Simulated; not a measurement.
# SiC/AlN/NbC: a contact from a semiconductor to a metal, part 3 of 3

Wanted: barrier heights, local density of states and T(E) for SiC/AlN/NbC. The semiconductor is SiC zinc blende(111), undoped, with its far face capped by hydrogen, and the metal is NbC rock salt(111), with AlN zinc blende(111) between them (whole bilayers). After relaxation the nearest pair at the metal is Nb–Al at 3.16 Å, at a slant. The common net has a side of 3.104 Å, which strains the semiconductor by +0.2 %, the layer between by -0.2 % and the metal by -2.5 %, against typed lattice constants near PBE's. The first steps treat the bulk crystals alone.

PBE DFT, plane waves, PAW files (the session's first sound run).

So far, transmission at the Fermi level (a spin, zone mean): step 5 (the contact's transmission, atomic planes in the barrier 4 …) 0.00293; step 6 (34 atoms, atomic planes in the barrier 6, gap between the …) 0.00129. Also channels of the lower lead: step 5 0.0278.

### Step 9. The first cell with another functional

This step: LDA DFT, plane waves, PAW files; ballistic transmission by layer matching between semi-infinite leads.

System of this step: SiC/AlN/NbC. The cell holds 32 atoms: 13 C, 7 Si, 2 N, 2 Al, 7 Nb and 1 H. Its edges and angles: a = 3.104 Å, b = 3.104 Å, c = 54.278 Å, α = 90.0°, β = 90.0°, γ = 120.0°. Regions: left electrode, 14 atoms (7 C and 7 Si); barrier, 4 atoms (2 N and 2 Al); right electrode, 13 atoms (7 Nb and 6 C). Vacuum lies along c.

The first cell is run again with another functional of like gap, which tests the alignment more than the gap.

input.yaml

```yaml
crystal:
  lattice:
    - [3.104, 0.0, 0.0]
    - [-1.552, 2.6881428533, 0.0]
    - [0.0, 0.0, 54.2782566043]
  atoms:
    - { symbol: C, position: [0.66666667, 0.33333333, 0.1492310274] }
    - { symbol: Si, position: [0.0, 0.0, 0.1608489562] }
    - { symbol: C, position: [0.0, 0.0, 0.1957964] }
    - { symbol: Si, position: [0.33333333, 0.66666667, 0.2074143288] }
    - { symbol: C, position: [0.33333333, 0.66666667, 0.2423617725] }
    - { symbol: Si, position: [0.66666667, 0.33333333, 0.2539797013] }
    - { symbol: C, position: [0.66666667, 0.33333333, 0.2889271451] }
    - { symbol: Si, position: [0.0, 0.0, 0.3005450739] }
    - { symbol: C, position: [0.0, 0.0, 0.3354925177] }
    - { symbol: Si, position: [0.33333333, 0.66666667, 0.3471104465] }
    - { symbol: C, position: [0.33333333, 0.66666667, 0.3820578902] }
    - { symbol: Si, position: [0.66666667, 0.33333333, 0.393675819] }
    - { symbol: C, position: [0.66666667, 0.33333333, 0.4288516944] }
    - { symbol: Si, position: [0.0, 0.0, 0.4398700007] }
    - { symbol: "N", position: [0.0, 0.0, 0.4730076054] }
    - { symbol: Al, position: [0.33333333, 0.66666667, 0.4859036936] }
    - { symbol: "N", position: [0.33333333, 0.66666667, 0.5200508774] }
    - { symbol: Al, position: [0.66666667, 0.33333333, 0.5339168761] }
    - { symbol: Nb, position: [0.0, 0.0, 0.5818868771] }
    - { symbol: C, position: [0.33333333, 0.66666667, 0.6039329782] }
    - { symbol: Nb, position: [0.66666667, 0.33333333, 0.6288113417] }
    - { symbol: C, position: [0.0, 0.0, 0.653033699] }
    - { symbol: Nb, position: [0.33333333, 0.66666667, 0.6772560563] }
    - { symbol: C, position: [0.66666667, 0.33333333, 0.7014784136] }
    - { symbol: Nb, position: [0.0, 0.0, 0.7257007709] }
    - { symbol: C, position: [0.33333333, 0.66666667, 0.7499231281] }
    - { symbol: Nb, position: [0.66666667, 0.33333333, 0.7741454854] }
    - { symbol: C, position: [0.0, 0.0, 0.7983678427] }
    - { symbol: Nb, position: [0.33333333, 0.66666667, 0.8225902] }
    - { symbol: C, position: [0.66666667, 0.33333333, 0.8468125573] }
    - { symbol: Nb, position: [0.0, 0.0, 0.8710349146] }
    - { symbol: H, position: [0.66666667, 0.33333333, 0.1289650854] }
kpoints:
  mp_grid: { grid: [12, 12, 1] }
scf:
  occupations: { method: fermi_dirac, width: 0.1 }
  max_iter: 150
hamiltonian:
  xc: lda
efield:
  axis: 3
  dipole_correction: true
output:
  transmission:
    kmesh: [18, 18]
    e_range: [-2.5, 2.5]
    de: 0.05
    leads: [[5, 7], [24, 26]]
  dos: { projected: true, e_range: [-6, 5], de: 0.05 }
  write_potential: true
  write_density: true
  volumetric_format: npy
```

Started as:

```
> dft run input.yaml --threads 4 --pin off --max-ram 16384MiB --backend cpu --events-out ev --progress --plain --runs-dir out
```

The job ended after 2.3 min (4 threads of Arm Neoverse V2, shared host; peak memory 2.2 GiB; 8.9 min of CPU time).

Numbers from this step:

```yaml
free_energy: -40322.0226 eV
fermi_energy: 9.606 eV
transmission_at_the_fermi_level_a_spin_zone_mean: 0.002544
potential_step_in_the_lower_lead: 99.2 meV
potential_step_in_the_upper_lead: 16.9 meV
```

One spin. Transmission, zone mean against energy, zero at the Fermi level:

```
energy (eV)  transmission, zone mean
      -2.50                  0.00881
      -2.35                  0.00315
      -2.25                  0.00242
      -2.10                  0.00368
      -1.95                  0.00574
      -1.80                   0.0204
      -1.70                   0.0180
      -1.55                  0.00141
      -1.40                        0
      -1.30                        0
      -1.15                        0
      -1.00                        0
      -0.90                        0
      -0.75                        0
      -0.60                        0
      -0.45                        0
      -0.35                        0
      -0.20                        0
      -0.05                   8.8e-4
       0.00                  0.00254
       0.05                  0.00464
       0.20                   0.0255
       0.35                   0.0803
       0.40                   0.0914
       0.45                   0.0793
       0.60                   0.0571
       0.75                   0.0276
       0.90                   0.0214
       1.00                   0.0232
       1.15                   0.0165
       1.30                   0.0269
       1.40                   0.0289
       1.55                   0.0412
       1.70                   0.0667
       1.80                   0.0753
       1.95                   0.0791
       2.05                   0.0997
       2.10                   0.0851
       2.25                   0.0805
       2.35                    0.117
       2.45                    0.131
       2.50                    0.107
```

One spin. Table of open channels, zone mean by energy, zero at the Fermi level:

```csv
energy (eV),lower lead,upper lead
-2.400,0.972,0.593
-2.200,0.657,0.444
-2.000,0.472,0.352
-1.800,0.306,0.370
-1.600,0.157,0.367
-1.400,0,0.506
-1.200,0,0.630
-1.000,0,0.787
-0.800,0,0.917
-0.600,0,0.892
-0.400,0,1.08
-0.200,0,1.12
0.000,0.0278,1.13
0.200,0.0648,1.31
0.400,0.120,1.34
0.600,0.176,1.38
0.800,0.213,1.43
1.000,0.306,1.75
1.200,0.343,1.71
1.400,0.361,1.60
1.600,0.472,1.71
1.800,0.565,1.97
2.000,0.602,2.16
2.200,0.639,1.81
2.400,0.861,1.61
```

Transmission over k1 and k2. At 0.0000 eV from the Fermi level.

Ten even steps from '0' (0.000) to '9' (0.133):
```
050000000500000000
000000000000000000
000000000000000000
000000000000000000
000000000000000000
000000000000000000
000000000000000000
000000000000000000
950000000000000005
000000000000000000
000000000000000000
000000000000000000
000000000000000000
000000000000000000
000000000000000000
000000000000000000
000000000500000005
900000000900000000
```
Columns: k1 (b1) from -0.5 to 0.444; rows upwards: k2 (b2) from -0.5 to 0.444.

Projected DOS an atom over height of the atomic layer and energy from the Fermi level. Layers: H C Si C Si C Si C Si C Si C Si C Si N Al N Al Nb C Nb C Nb C Nb C Nb C Nb C Nb; projections on atoms miss part of the total, and the computed bands can run out at the top of the range; a column is the mean of 2 neighbouring layers, the last of those left over.

Ten even steps from '_' (0.00 states/eV) to '@' (1.71 states/eV), each cell a mean:
```
__....____________::..________..
__................::..........::
............::::..::::::....::::
....::::::::......::++##%%##**++
________..........--++======++==
__________________==++++++++++++
______________..__--==========##
__________________::::::----::--
__________________::::----::::--
__________________==..::::::..--
__________________::..::..::..++
__________________::..........++
__________________==..........--
..______________..++::..........
......::....____________________
::------::::..__::____..........
..----::----::..--..::::::::::--
..--::--::----::::--++------==**
::------------====--@@@@@@@@@@**
..::::::::--::----::**********==
..::::::::::::--::..::::::::--::
::....::::::::--::..::::::::::..
```
Columns: height of the atomic layer (Å) from 7.55 to 46.6 (not evenly spaced); rows upwards: energy from the Fermi level (eV) from -6 to 5.

The semiconductor's channels close between -1.45 and -0.10 eV. In the worse lead the potential repeats within 99 meV, which the program flags as too much for a lead, so a field runs through the lead, as a polar stacking gives, or the lead is short. At one or more of this run's solves the program warned of density in the dipole ramp over its bound, where dipole, forces and levels can be off.

### Step 10. A repeat with changed settings

This step: PBE DFT, plane waves, PAW files; ballistic transmission by layer matching between semi-infinite leads; changed: scf.n_extra_bands = 0, scf.occupations = {"method": "fermi_dirac", "width": 0.3}.

This run repeats an earlier one, its twin (the mis run, 4 atomic planes between the electrodes), with two settings changed (scf.occupations.width, scf.n_extra_bands; files written aside). The setting was drawn as a possible misstep, on purpose. Where the input is shown as a difference, that is against the step before, not the twin.

Edit input.yaml of step 9 so:

```diff
@@ -41,6 +41,7 @@
 scf:
-  occupations: { method: fermi_dirac, width: 0.1 }
+  occupations: { method: fermi_dirac, width: 0.3 }
   max_iter: 150
+  n_extra_bands: 0
 hamiltonian:
-  xc: lda
+  xc: pbe
 efield:
```

Elapsed: 0.05 s, on 4 threads; peak memory 0.08 GiB.

The input was rejected at the start.

The program's message: “Error: inconsistent input (scf.n_extra_bands, scf.occupations.method): n_bands = 94 leaves no empty band above the 94 bands per channel that the deck's 188 electrons occupy, and the occupations search …”

The change that led to it: scf.n_extra_bands = 0 and scf.occupations = {"method": "fermi_dirac", "width": 0.3}.

### Step 11. Results

- valence edge of the semiconductor lead against the Fermi level, 4 planes: -1.50 eV
- conduction edge of the semiconductor lead against the Fermi level, 4 planes: -0.10 eV
- valence edge of the semiconductor lead against the Fermi level, 6 planes: -1.55 eV
- conduction edge of the semiconductor lead against the Fermi level, 6 planes: -0.10 eV
- valence edge of the semiconductor lead against the Fermi level, 8 planes: -1.55 eV
- conduction edge of the semiconductor lead against the Fermi level, 8 planes: -0.10 eV
- valence edge of the semiconductor lead against the Fermi level, LDA: -1.45 eV
- conduction edge of the semiconductor lead against the Fermi level, LDA: -0.10 eV

The metal's Fermi level lies at the conduction edge of the semiconductor (edges at -1.50 and -0.10 eV), so no Schottky barrier is left for electrons in the semiconductor, and the layer between limits the current. The edges are read from the typed mesh and energy grid, to 0.05 eV at best; the semiconductor's potential still steps by 100 meV a period, so they depend on where the lead is cut. Adding 4 atomic planes to the layer under the metal moves the conduction edge by +0.00 eV, about one grid step or less. LDA moves the edges to -1.45 and -0.10 eV, 1.35 eV apart on the grid against 1.40 eV. The semiconductor is undoped and only a few nanometres thick, with its far face capped by hydrogen. A semilocal functional narrows gaps, and the two barriers add up to the gap, so their sum is too small. No spin-orbit coupling, phonons, disorder or image charges enter; the interfaces are ordered, one cell wide and lattice-matched by strain. Semilocal gaps are too small, which can bring a band edge of the barrier nearer to the Fermi level than it is.

[Logs are printed without paths, hosts, clocks, repeated set-up lines and the standing remarks that a program may print on its own settings, such as how far it seeks lower states.]

[Hosts, paths, dates, database ids (printed as entryN), source tags and the programs' standing remarks are cut or masked in the printed files.]
